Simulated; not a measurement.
# Simulated STM of W(100)-(3x1)-I, hollow site

What would an STM show on W(100)-(3x1)-I, hollow site at several biases?

Method: plane-wave DFT, PBE-D3(BJ), built-in PAW, in the first sound run; inputs show where later runs differ.

## Step 1: Starting point

The cell holds 16 atoms: 15 W and 1 I. Its edges and angles: a = 9.480 Å, b = 3.160 Å, c = 25.425 Å, α = 90.0°, β = 90.0°, γ = 90.0°. Vacuum lies along c.

## Step 2: Relaxation

The structure is relaxed first, because levels and dipoles at a surface follow the positions of the outer atoms.

The input, input.yaml:

```yaml
crystal:
  lattice:
    - [9.48, 0.0, 0.0]
    - [0.0, 3.16, 0.0]
    - [0.0, 0.0, 25.4246861999]
  atoms:
    - { symbol: W, position: [0.0, 0.0, 0.3343207438] }
    - { symbol: W, position: [0.33333333, 0.0, 0.3343207438] }
    - { symbol: W, position: [0.66666667, 0.0, 0.3343207438] }
    - { symbol: W, position: [0.16666667, 0.5, 0.3964650702] }
    - { symbol: W, position: [0.5, 0.5, 0.3964650702] }
    - { symbol: W, position: [0.83333333, 0.5, 0.3964650702] }
    - { symbol: W, position: [0.0, 0.0, 0.4586093967] }
    - { symbol: W, position: [0.33333333, 0.0, 0.4586093967] }
    - { symbol: W, position: [0.66666667, 0.0, 0.4586093967] }
    - { symbol: W, position: [0.16666667, 0.5, 0.5207537232] }
    - { symbol: W, position: [0.5, 0.5, 0.5207537232] }
    - { symbol: W, position: [0.83333333, 0.5, 0.5207537232] }
    - { symbol: W, position: [0.0, 0.0, 0.5828980497] }
    - { symbol: W, position: [0.33333333, 0.0, 0.5828980497] }
    - { symbol: W, position: [0.66666667, 0.0, 0.5828980497] }
    - { symbol: I, position: [0.1666666667, 0.5, 0.6656792562] }
kpoints:
  mp_grid: { grid: [3, 9, 1] }
hamiltonian:
  xc: pbe
  dispersion: d3bj
scf:
  occupations: { method: fermi_dirac, width: 0.1 }
  convergence: { dr2_threshold: 1.0e-08 }
efield:
  axis: 3
  dipole_correction: true
  ramp_position: 0.97
  ramp_width: 0.06
relax:
  f_tol: 0.015
  max_steps: 90
  constraints: [{ sites: [0, 1, 2, 3, 4, 5] }]
output:
  write_potential: true
  write_density: true
  volumetric_format: npy
```

Run with:

```console
$ dft run input.yaml --threads 4 --pin off --max-ram 12288MiB --backend cpu --events-out ev --progress --plain --runs-dir out
```

Numbers of over 12 decimals in the logs are rounded to 6 here.

Log:

```text
Engine: dft, x86_64-unknown-linux-gnu
Pseudopotentials: kind: paw
Pseudopotential: W, paw, valence charge 14, recommended cutoff 420 eV (normal), W.paw
Pseudopotential: I, paw, valence charge 17, recommended cutoff 420 eV (normal), I.paw
Functional definition: PBE
  parameter kappa = 0.804
  parameter beta = 0.066725
  exchange = pbe_x(kappa = kappa, mu = beta*pi^2/3)
  correlation = pbe_c(beta = beta)
Crystal: 16 atoms, lattice volume = 761.642 Å³
Basis set: ecut = 420 eV, 14913 PW (Γ), exchange–correlation on 128×48×360 points (8 copies of the dense FFT grid, shifted against one another)
Bands: 137, of which v1, the nominal top of the filled ones, is band 114 counted from 1 (113 counted from 0)
Symmetry: 4 space group operations
Space group: Pmm2 (ITA 25), of the structure as read, at distance tolerance 9.1e-5 Å
k-points: 10 of 27
Non-local potential: W, projectors of the file, l = 0: 3, l = 1: 2, l = 2: 2, l = 3: 1
Non-local potential: I, projectors of the file, l = 0: 2, l = 1: 2, l = 2: 2, l = 3: 2
PAW form: soft (Blöchl's): semilocal exchange-correlation on the pseudo side does not see the compensation charge
PAW one-centre angular grid: W, 590 points (default); XC on 64 Gauss nodes
PAW one-centre angular grid: I, 590 points (default); XC on 64 Gauss nodes
Initial density: superposition of atomic densities (neutral atoms: chi_scale 0, normalization atom), corrected by the library's trained network
Initial wavefunctions: pseudopotential atomic-orbital guess
Functional: x = pbe(κ = 0.804, μ = 0.219515), c = pbe(β = 0.066725)
SCF iter   1: F=—  HF=-163279.069834 eV  |F-HF|=—  |Δ(HF+E_count)|=         —  Δρ=5.99e-3  dr2=6.86e-1  ethr=1.77e-3  p=0.059 e·Å  D=1.41e-2 V/Å  ΔV_dip=-0.36 eV  dr2_dipole=2.43e-2  V_vac-E_F(+/−)=3.94/4.30 eV  ⟨swp⟩=10.1  Hψ=6826  notcnv=0
efield: sawtooth ramp at fractional position 0.9700 (set: `efield.ramp_position`, or a place that a band, a saddle search or an elastic batch's reference lends), width 0.0600; the density the first Hamiltonian is built on has a dipole p = 0.059 e·Å; the dipole correction subtracts the counter field D = 1.41e-2 V/Å, which shifts the + side's vacuum level by -0.36 eV against the − side's; the planar-averaged density in the ramp window peaks in size at 2.3e-5 e/Å³
preconditioner: auto → LDOS  [metal: Δε(μ)=0.005 eV  Ē_g=4.688 eV  σ=0.100 eV  W_gap=0.01  n_scr=146 (ndim 8)  ℏωp=13.3 eV  f_vac=0.568  D(μ)=16.58/eV (n_scr^D=68)  β→1.0]
SCF iter   2: F=—  HF=-163279.039038 eV  |F-HF|=—  |Δ(HF+E_count)|=   3.08e-2  Δρ=4.64e-3  dr2=3.85e-1  ethr=3.02e-4  p=0.056 e·Å  D=1.33e-2 V/Å  ΔV_dip=-0.34 eV  dr2_dipole=1.18e-3  V_vac-E_F(+/−)=3.92/4.26 eV  ⟨swp⟩=3.1  Hψ=2356  notcnv=0
SCF iter   3: F=—  HF=-163278.993663 eV  |F-HF|=—  |Δ(HF+E_count)|=   4.54e-2  Δρ=1.12e-3  dr2=2.31e-2  ethr=1.70e-4  p=0.055 e·Å  D=1.31e-2 V/Å  ΔV_dip=-0.33 eV  dr2_dipole=4.03e-6  V_vac-E_F(+/−)=3.93/4.26 eV  ⟨swp⟩=2.3  Hψ=2392  notcnv=0
SCF iter   4: F=—  HF=-163278.992728 eV  |F-HF|=—  |Δ(HF+E_count)|=   9.35e-4  Δρ=2.96e-4  dr2=1.15e-3  ethr=1.02e-5  p=0.055 e·Å  D=1.31e-2 V/Å  ΔV_dip=-0.33 eV  dr2_dipole=1.10e-7  V_vac-E_F(+/−)=3.92/4.25 eV  ⟨swp⟩=2.0  Hψ=1849  notcnv=0
SCF iter   5: F=—  HF=-163278.992886 eV  |F-HF|=—  |Δ(HF+E_count)|=   1.58e-4  Δρ=1.00e-4  dr2=1.22e-4  ethr=5.05e-7  p=0.055 e·Å  D=1.30e-2 V/Å  ΔV_dip=-0.33 eV  dr2_dipole=1.76e-6  V_vac-E_F(+/−)=3.92/4.25 eV  ⟨swp⟩=2.5  Hψ=2087  notcnv=0
SCF iter   6: F=—  HF=-163278.992930 eV  |F-HF|=—  |Δ(HF+E_count)|=   4.35e-5  Δρ=3.79e-5  dr2=1.63e-5  ethr=5.37e-8  p=0.055 e·Å  D=1.30e-2 V/Å  ΔV_dip=-0.33 eV  dr2_dipole=1.18e-7  V_vac-E_F(+/−)=3.91/4.25 eV  ⟨swp⟩=3.0  Hψ=2589  notcnv=0
SCF iter   7: F=—  HF=-163278.993368 eV  |F-HF|=—  |Δ(HF+E_count)|=   4.39e-4  Δρ=1.24e-5  dr2=1.12e-6  ethr=7.16e-9  p=0.055 e·Å  D=1.30e-2 V/Å  ΔV_dip=-0.33 eV  dr2_dipole=2.01e-8  V_vac-E_F(+/−)=3.91/4.25 eV  ⟨swp⟩=2.1  Hψ=1871  notcnv=0
SCF iter   8: F=—  HF=-163278.993371 eV  |F-HF|=—  |Δ(HF+E_count)|=   2.41e-6  Δρ=5.26e-6  dr2=3.94e-7  ethr=4.94e-10  p=0.055 e·Å  D=1.30e-2 V/Å  ΔV_dip=-0.33 eV  dr2_dipole=1.18e-8  V_vac-E_F(+/−)=3.91/4.25 eV  ⟨swp⟩=2.7  Hψ=2569  notcnv=0
SCF iter   9: F=—  HF=-163278.993371 eV  |F-HF|=—  |Δ(HF+E_count)|=   2.93e-7  Δρ=1.62e-6  dr2=3.48e-8  ethr=1.74e-10  p=0.055 e·Å  D=1.30e-2 V/Å  ΔV_dip=-0.33 eV  dr2_dipole=2.31e-9  V_vac-E_F(+/−)=3.91/4.25 eV  ⟨swp⟩=3.3  Hψ=2871  notcnv=0
SCF iter  10: F=-163278.993371 eV  HF=-163278.993371 eV  |F-HF|=6.14e-9  |Δ(HF+E_count)|=   6.30e-8  Δρ=5.65e-7  dr2=6.86e-9  ethr=4.41e-12  p=0.055 e·Å  D=1.31e-2 V/Å  ΔV_dip=-0.33 eV  dr2_dipole=1.81e-11  V_vac-E_F(+/−)=3.91/4.25 eV  ⟨swp⟩=10.8  Hψ=10015  notcnv=0
SCF 1 converged in 10 iterations: F = -163278.993371 eV  dr2 = 6.86e-9
  greatest PAW one-centre occupation: 1.000 electrons in one spin orbital (limit 2), on the W atom at site 14 (counted from 0), in its partial waves of l = 0
relax step   1: F+E_penalty+E_count = -163278.99337125 eV  Δ(F+E_penalty+E_count) = +0.000e0 eV  max|allowed force component| = 1.573e0 eV/Å  Δτ_max = 0.0000 Å  (10 SCF iters, accepted)
Initial density: handed on by an earlier stage of this run
Initial wavefunctions: those handed on with the density
iter 1 solved again at ethr=1.72e-3 eV; its pass at ethr=3.10e-3 eV (dr2=3.90e0 eV) is discarded
SCF iter   1: F=—  HF=-163279.256950 eV  |F-HF|=—  |Δ(HF+E_count)|=         —  Δρ=9.11e-3  dr2=4.05e0  ethr=1.72e-3  p=0.055 e·Å  D=1.31e-2 V/Å  ΔV_dip=-0.33 eV  dr2_dipole=9.74e-1  V_vac-E_F(+/−)=3.93/4.27 eV  ⟨swp⟩=1.0  Hψ=5066  notcnv=0
efield: sawtooth ramp at fractional position 0.9700 (set: `efield.ramp_position`, or a place that a band, a saddle search or an elastic batch's reference lends), width 0.0600; the density the first Hamiltonian is built on has a dipole p = 0.055 e·Å; the dipole correction subtracts the counter field D = 1.31e-2 V/Å, which shifts the + side's vacuum level by -0.33 eV against the − side's; the planar-averaged density in the ramp window peaks in size at 2.2e-6 e/Å³
preconditioner: auto → LDOS  [metal: Δε(μ)=0.016 eV  Ē_g=4.802 eV  σ=0.100 eV  W_gap=0.04  n_scr=146 (ndim 8)  ℏωp=13.3 eV  f_vac=0.573  D(μ)=16.93/eV (n_scr^D=84)  β→1.0]
SCF iter   2: F=—  HF=-163279.146315 eV  |F-HF|=—  |Δ(HF+E_count)|=   1.11e-1  Δρ=3.71e-3  dr2=3.74e-1  ethr=1.72e-3  p=0.074 e·Å  D=1.75e-2 V/Å  ΔV_dip=-0.44 eV  dr2_dipole=1.03e-2  V_vac-E_F(+/−)=3.79/4.24 eV  ⟨swp⟩=2.9  Hψ=2279  notcnv=0
[...]
SCF 3 converged in 10 iterations: F = -163279.316430 eV  dr2 = 1.20e-9
  greatest PAW one-centre occupation: 1.000 electrons in one spin orbital (limit 2), on the W atom at site 1 (counted from 0), in its partial waves of l = 0
relax step   3: F+E_penalty+E_count = -163279.31643012 eV  Δ(F+E_penalty+E_count) = -2.247e-1 eV  max|allowed force component| = 2.571e-1 eV/Å  Δτ_max = 0.1095 Å  (10 SCF iters, accepted)
[...]
relax step   4: F+E_penalty+E_count = -163279.34220155 eV  Δ(F+E_penalty+E_count) = -2.577e-2 eV  max|allowed force component| = 1.217e-1 eV/Å  Δτ_max = 0.0547 Å  (10 SCF iters, accepted)
[...]
relax step   5: F+E_penalty+E_count = -163279.34346630 eV  Δ(F+E_penalty+E_count) = -1.265e-3 eV  max|allowed force component| = 2.068e-2 eV/Å  Δτ_max = 0.0126 Å  (8 SCF iters, accepted)
SCF iter   1: F=—  HF=-163279.343249 eV  |F-HF|=—  |Δ(HF+E_count)|=         —  Δρ=1.94e-4  dr2=8.45e-4  ethr=6.21e-6  p=0.090 e·Å  D=2.14e-2 V/Å  ΔV_dip=-0.54 eV  dr2_dipole=1.94e-4  V_vac-E_F(+/−)=3.71/4.26 eV  ⟨swp⟩=2.0  Hψ=2255  notcnv=0
efield: sawtooth ramp at fractional position 0.9700 (set: `efield.ramp_position`, or a place that a band, a saddle search or an elastic batch's reference lends), width 0.0600; the density the first Hamiltonian is built on has a dipole p = 0.090 e·Å; the dipole correction subtracts the counter field D = 2.14e-2 V/Å, which shifts the + side's vacuum level by -0.54 eV against the − side's; the planar-averaged density in the ramp window peaks in size at 2.7e-6 e/Å³
preconditioner: auto → LDOS  [metal: Δε(μ)=0.023 eV  Ē_g=4.804 eV  σ=0.100 eV  W_gap=0.06  n_scr=146 (ndim 8)  ℏωp=13.3 eV  f_vac=0.573  D(μ)=15.93/eV (n_scr^D=66)  β→1.0]
SCF iter   2: F=—  HF=-163279.343193 eV  |F-HF|=—  |Δ(HF+E_count)|=   5.56e-5  Δρ=7.67e-5  dr2=1.31e-4  ethr=3.72e-7  p=0.089 e·Å  D=2.11e-2 V/Å  ΔV_dip=-0.54 eV  dr2_dipole=1.13e-6  V_vac-E_F(+/−)=3.72/4.26 eV  ⟨swp⟩=2.1  Hψ=2081  notcnv=0
SCF iter   3: F=—  HF=-163279.343187 eV  |F-HF|=—  |Δ(HF+E_count)|=   6.10e-6  Δρ=3.74e-5  dr2=3.50e-5  ethr=5.75e-8  p=0.089 e·Å  D=2.12e-2 V/Å  ΔV_dip=-0.54 eV  dr2_dipole=8.27e-7  V_vac-E_F(+/−)=3.72/4.26 eV  ⟨swp⟩=3.0  Hψ=2800  notcnv=0
SCF iter   4: F=—  HF=-163279.343210 eV  |F-HF|=—  |Δ(HF+E_count)|=   2.31e-5  Δρ=8.28e-6  dr2=1.97e-6  ethr=1.54e-8  p=0.089 e·Å  D=2.12e-2 V/Å  ΔV_dip=-0.54 eV  dr2_dipole=3.43e-8  V_vac-E_F(+/−)=3.72/4.26 eV  ⟨swp⟩=2.3  Hψ=2473  notcnv=0
SCF iter   5: F=—  HF=-163279.343616 eV  |F-HF|=—  |Δ(HF+E_count)|=   4.06e-4  Δρ=2.63e-6  dr2=1.32e-7  ethr=8.66e-10  p=0.089 e·Å  D=2.12e-2 V/Å  ΔV_dip=-0.54 eV  dr2_dipole=7.36e-11  V_vac-E_F(+/−)=3.72/4.26 eV  ⟨swp⟩=2.0  Hψ=1924  notcnv=0
SCF iter   6: F=—  HF=-163279.343616 eV  |F-HF|=—  |Δ(HF+E_count)|=   4.93e-8  Δρ=1.07e-6  dr2=3.07e-8  ethr=5.83e-11  p=0.089 e·Å  D=2.12e-2 V/Å  ΔV_dip=-0.54 eV  dr2_dipole=5.41e-10  V_vac-E_F(+/−)=3.72/4.26 eV  ⟨swp⟩=3.9  Hψ=3079  notcnv=0
SCF iter   7: F=-163279.343616 eV  HF=-163279.343616 eV  |F-HF|=2.65e-9  |Δ(HF+E_count)|=   2.26e-8  Δρ=2.60e-7  dr2=9.02e-10  ethr=4.41e-12  p=0.089 e·Å  D=2.12e-2 V/Å  ΔV_dip=-0.54 eV  dr2_dipole=9.25e-11  V_vac-E_F(+/−)=3.72/4.26 eV  ⟨swp⟩=10.8  Hψ=9895  notcnv=0
SCF 6 converged in 7 iterations: F = -163279.343616 eV  dr2 = 9.02e-10
relax step   6: F+E_penalty+E_count = -163279.34361647 eV  Δ(F+E_penalty+E_count) = -1.502e-4 eV  max|allowed force component| = 1.243e-2 eV/Å  Δτ_max = 0.0057 Å  (7 SCF iters, accepted)
NSCF: frozen V_eff on 10 k-points
the band table was solved once a step of the walk had ended and its energy, with any forces and stress, was formed, with the checks that follow a solve (5840 applications of the Hamiltonian). They found nothing against the state; the energy, forces and stress were not computed again (output.eigenvalues in the input reference)
SCF converged after 7 iterations
Free energy (F): -163279.343616 eV
Harris-Foulkes:  -163279.343616 eV  (|F-HF|=2.65e-9)
Internal energy: -163278.824049 eV  (E = F + TS)
E sigma→0 (E₀):  -163279.083833 eV
Entropy (-TS):   -0.519567 eV (-32.473 meV/atom)
Fermi energy:    4.982519 eV
Dipole field:    D = 0.021167 V/Å  (p = 0.089094 e·Å, saw-weighted, corrected)
Work function:   Φ+ = 3.7174 eV   Φ− = 4.2555 eV
Levels:          The Fermi level and band energies are counted from a zero that moves with the ramp; work functions are not
--- Per-component energies (eV) ---
  E_band       = -5304.259944
  E_kinetic    = 6916.465605
  E_local      = -295504.641629  (includes V_loc(G=0)·N_el)
  E_nonlocal   = -68.217770
  E_hartree    = 144664.241628
  E_xc         = -4114.923924
  E_vxc        = -3687.854518  (∫ρ·V_xc dr)
  E_paw        = -133254.935526  (= ΣΔE_a)
  E_vpaw       = -2291.798685  (= ΣTr[D̂ρ^β])
  E_aug_tail   = -0.000876  (compensation charges beyond the density's cutoff)
  E_efield     = 0.000943  (sawtooth field / dipole correction)
  E_vefield    = 3.306934  (∫n·V_field dr)
  E_ewald      = 118090.842764
  E_disp       = -7.655264  (pairwise vdW)
  E_smearing   = -0.519567  (= −TS)
  E_closure    = -0.000000  (closes the sum)
  Σ components = -163279.343616   (vs F -163279.343616, Δ=0.00e0)
--- Forces (eV/Å), atoms counted from 1 ---
  atom   1  W      0.02219810     0.00000000     1.35192111
  atom   2  W     -0.02219810     0.00000000     1.35192111
  atom   3  W      0.00000000     0.00000000     1.31860555
  atom   4  W      0.00000000    -0.00000000    -1.52852256
  atom   5  W      0.11415253    -0.00000000    -1.24404459
  atom   6  W     -0.11415253    -0.00000000    -1.24404459
  atom   7  W      0.00091458    -0.00000000    -0.00205221
  atom   8  W     -0.00091458     0.00000000    -0.00205221
  atom   9  W      0.00000000     0.00000000     0.00016989
  atom  10  W      0.00000000     0.00000000     0.00277442
  atom  11  W     -0.00373198    -0.00000000     0.00278077
  atom  12  W      0.00373198     0.00000000     0.00278077
  atom  13  W      0.00403407    -0.00000000     0.00231290
  atom  14  W     -0.00403407     0.00000000     0.00231290
  atom  15  W      0.00000000    -0.00000000    -0.00243802
  atom  16  I      0.00000000    -0.00000000    -0.01242653
  max |Σ_I F_I| component: 1.30e-6 eV/Å
--- Band table (eV; the first three rows and the last of 10) ---
  k-point 0: bands = [... 110 lower, 4.4094, 4.4812, 4.6921, 4.7519, 5.0315, 5.1553, 5.2390, 5.3929, ... 19 higher]
  k-point 1: bands = [... 110 lower, 4.4827, 4.5046, 4.5736, 4.7791, 4.8900, 5.0002, 5.1042, 5.3798, ... 19 higher]
  k-point 2: bands = [... 110 lower, 4.4398, 4.4613, 4.8031, 4.8971, 4.9001, 4.9574, 5.0773, 5.3277, ... 19 higher]
  k-point 9: bands = [... 110 lower, 4.8114, 5.0220, 5.2920, 5.3635, 5.4822, 5.8238, 5.9057, 6.1588, ... 19 higher]
--- Relaxed structure (6 steps of the walk, 6 accepted, 0 SCFs on fresh bases) ---
  F+E_penalty+E_count = -163279.34361647 eV   max|allowed force component| = 1.243e-2 eV/Å
  atoms:
    - { symbol: W, position: [1.6666666657894071e-9, 0.0, 0.3343207438] }
    - { symbol: W, position: [0.333333, 0.0, 0.3343207438] }
    - { symbol: W, position: [0.666667, 0.0, 0.3343207438] }
    - { symbol: W, position: [0.166667, 0.500000, 0.396465] }
    - { symbol: W, position: [0.500000, 0.500000, 0.396465] }
    - { symbol: W, position: [0.833333, 0.500000, 0.396465] }
    - { symbol: W, position: [-0.0020469, -3.0670794110599967e-19, 0.457923] }
    - { symbol: W, position: [0.335380, -3.067079411060015e-19, 0.457923] }
    - { symbol: W, position: [0.666667, -2.208409064922246e-19, 0.458115] }
    - { symbol: W, position: [0.166667, 0.500000, 0.518266] }
    - { symbol: W, position: [0.500463, 0.500000, 0.522753] }
    - { symbol: W, position: [0.832870, 0.500000, 0.522753] }
    - { symbol: W, position: [0.013106, -1.1583266002241034e-18, 0.580305] }
    - { symbol: W, position: [0.320227, -1.158326600224106e-18, 0.580305] }
    - { symbol: W, position: [0.666667, -2.1392916474128575e-18, 0.578108] }
    - { symbol: I, position: [0.166667, 0.500000, 0.658552] }
```

The job ended after 2.6 min (4 threads of Intel Xeon Platinum 8259CL at 2.50GHz (Skylake/Cascade Lake), shared host; peak memory 2.5 GiB; 10 min of CPU time).

The steps of the relaxation:

```tsv
step	energy less that of the first step (eV)	largest force component (eV/Å)
1	0.0000	1.5725
2	-0.0984	1.8577
3	-0.3231	0.2571
4	-0.3488	0.1217
5	-0.3501	0.0207
6	-0.3502	0.0124
```

The run keeps the 4 symmetry operations that it works with, so distortions that break them were not tested.

The atoms that moved most (Å):

```tsv
atom	dx	dy	dz	length
I16	0.000	0.000	-0.181	0.181
W13	0.124	0.000	-0.066	0.141
W14	-0.124	0.000	-0.066	0.141
W15	0.000	0.000	-0.122	0.122
W10	0.000	0.000	-0.063	0.063
W11	0.004	0.000	0.051	0.051
W12	-0.004	0.000	0.051	0.051
W8	0.019	0.000	-0.017	0.026
```

Numbers from this step:

```yaml
energy_at_zero_smearing: -163279.0838 eV
work_function_upper_face: 3.717 eV
work_function_lower_face: 4.256 eV
dipole_along_the_normal: 0.08909 e·Å
step_between_the_vacuum_levels: -0.5382 eV
```

The relaxation took 6 steps and lowered the energy by 0.35 eV; the largest force on the free atoms ends at 0.012 eV/Å.

The work function of the upper face is 3.72 eV.

(Continued in part 2 of 4.)

[Logs are printed without paths, hosts, clocks, repeated set-up lines and the standing remarks that a program may print on its own settings, such as how far it seeks lower states.]

[Hosts, paths, dates, database ids (printed as entryN), source tags and the programs' standing remarks are cut or masked in the printed files.]
